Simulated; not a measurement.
# Calculated records

```
! title: Lattice dynamics of HgSe (model cell, started as NiAs type)
! method: DFT PBEsol, scalar-relativistic, plane waves, PAW; PAW set soft_1
! program: unnamed code
! settings of one run: cutoff 420 eV, 12×12×6 k-mesh, 3×3×2 q-mesh, Methfessel-Paxton occupations, smearing width 0.2 eV, PAW set soft 1
! cost: 4 runs, 17 min in all on 4 threads of Arm Neoverse V2, shared host (the runs of this entry)
! notes: The structure was built from a prototype and need not be the compound’s stable phase. The program’s warnings: phonon interpolation lacks quadrupole term and vibrations at or below zero. With no gap, or one that is small against the smearing, the frequencies hang on the k mesh and the smearing, most of all near Kohn anomalies. Spin-orbit coupling is left out, which can matter for the heavy elements here. The PAW files were made for PBE and serve the other functionals too. The starting cell was built on a prototype and not taken from a measurement, so the phase need not exist. These are harmonic frequencies at zero temperature: [rest of the remark cut]
! space group after relaxation (within 0.01 Å): P6_3/mmc
! volume per atom: 23.3 Å³
! electronic character: no gap on this mesh
! highest optical mode at the zone centre (no LO-TO term): 129 cm⁻¹
! lowest optical zone-centre mode: 45.7 cm⁻¹
! lowest mode on the q mesh (acoustic modes at Γ apart): -49.7 cm⁻¹
! highest frequency on the path or at a solved wavevector: 156 cm⁻¹
! imaginary modes on the 3×3×2 q mesh: yes
CELL_PARAMETERS angstrom
3.96372 0.00000 0.00000
-1.98186 3.43268 0.00000
0.00000 0.00000 6.84175
ATOMIC_POSITIONS crystal
Hg 0.00000 0.00000 0.00000
Hg 0.00000 0.00000 0.50000
Se 0.33333 0.66667 0.25000
Se 0.66667 0.33333 0.75000
```

[Logs are printed without paths, hosts, clocks, repeated set-up lines and the standing remarks that a program may print on its own settings, such as how far it seeks lower states.]

[Hosts, paths, dates, database ids (printed as entryN), source tags and the programs' standing remarks are cut or masked in the printed files.]
